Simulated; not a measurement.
Some values are withheld and marked by numbers in brackets.

### Pd(111) / 4.0 Å vacuum / Ag(111) under bias

The cell holds 21 atoms: 11 Pd and 10 Ag. Its edges and angles: a = 2.751 Å, b = 2.751 Å, c = 63.889 Å, α = 90.0°, β = 90.0°, γ = 120.0°. It derives from Pd and Ag. Regions: left lead, 11 atoms (11 Pd); right lead, 10 atoms (10 Ag). Vacuum lies along c.

```
method                    : plane-wave DFT, PBE, PAW files; density and current solved under bias between two reservoirs (Landauer), atoms on ideal sites; PAW set soft_1 (and 1 further level or step)
program                   : unnamed code
settings of one run       : cutoff 420 eV, 8×8×1 k-mesh, Fermi-Dirac occupations, smearing width 0.1 eV, left face Pd(111), right face Ag(111), gap 4 A, plane to plane, PAW set soft 1
cost                      : 1 run, 6.5 min in all on 4 threads of AMD EPYC 9R14 (Zen 4), shared host (the runs of this entry)
notes                     : The program’s warnings: xc potential rough in thin density. On every other k-point the current differs by up to 5.1 % (at 1 V), a sign, though no proof, that the mesh serves.
conductance at 0 V        : 2.2e14 S/m²
current density at -1 V   : -2.12e14 A/m²
current density at -0.5 V : -9.58e13 A/m²
current density at 0.5 V  : [1]
current density at 1 V    : 2.39e14 A/m²
voltage drop at 1 V       : 0.904 V
```

Q: Give the missing entries.

[1] current density at 0.5 V (Pd(111) / 4.0 Å vacuum / Ag(111)): 1.20e14 A/m². At ±1 V the current is 1.1 times larger when the lower lead has the higher Fermi level, and the half mesh gives the same sense (1.2).

[Logs are printed without paths, hosts, clocks, repeated set-up lines and the standing remarks that a program may print on its own settings, such as how far it seeks lower states.]

[Hosts, paths, dates, database ids (printed as entryN), source tags and the programs' standing remarks are cut or masked in the printed files.]
